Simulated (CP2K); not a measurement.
Two runs for the O K edge of nitrobenzene. Run A: CP2K XAS_TDP, all-electron GAPW, PBEh(45%), aug-cc-pVDZ, TDA, no relativity. Run B has a fault in its input.

First lines with a strength over 0.0015. A:

```csv
atom,energy (eV),states,"strength, one atom"
O1 (bonded to N),526.59,1,0.0355
,532.67,1,0.0044
,533.54,1,0.0075
,533.74,1,0.0211
,534.18,1,0.0031
O3 (bonded to N),526.60,1,0.0353
,532.65,1,0.0051
,533.52,1,0.0098
,533.70,1,0.0199
,534.17,1,0.0031
```

B:

```csv
atom,energy (eV),states,"strength, one atom"
O1 (bonded to N),521.13,1,0.0339
,528.57,1,0.0078
,528.88,1,0.0057
,528.93,1,0.0025
,529.52,1,0.0109
O3 (bonded to N),529.12,1,0.0389
,535.69,1,0.0021
,536.83,1,0.0200
,537.27,1,0.0059
,537.36,1,0.0025
```

Q: What went wrong in run B?

The plane-wave cutoff is far too low (cutoff (Ry) to 60). Against PBEh(45%) in aug-cc-pVDZ, the leading lines move by -5.46 eV (O1, to 521.13) and +2.52 eV (O3, to 529.12); the strength of O1's goes from 0.0355 to 0.0339. The next line of O1 over the strength cut lies 7.44 eV higher, against 6.08. Another fault could leave a like mark.

Measured cost of this study's runs, whether or not they are used above (CP2K, C6H5NO2, 14 atoms), all on 4 threads of Arm Neoverse V1, shared host:

| run | level | basis | runs | wall time |
| --- | --- | --- | --- | --- |
| relaxation | PBE | TZV2P-MOLOPT | 1 | 2.4 min |
| core-level spectrum | PBEh(45%), all-electron | aug-cc-pVDZ | 4 | 29 to 93 s each |
| core-level spectrum | B3LYP, all-electron | aug-cc-pVDZ | 1 | 93 s |
| core-level spectrum (altered settings) | PBEh(45%), all-electron | 6-311G** | 1 | 47 s |
| core-level spectrum (altered settings) | PBEh(45%), all-electron | aug-cc-pVDZ | 1 | 65 s |

[Banner, clock and machine lines of the logs are left out without a mark of their own.]

[Logs are printed without paths, hosts, clocks, repeated set-up lines and the standing remarks that a program may print on its own settings, such as how far it seeks lower states.]

[Hosts, paths, dates, database ids (printed as entryN), source tags and the programs' standing remarks are cut or masked in the printed files.]
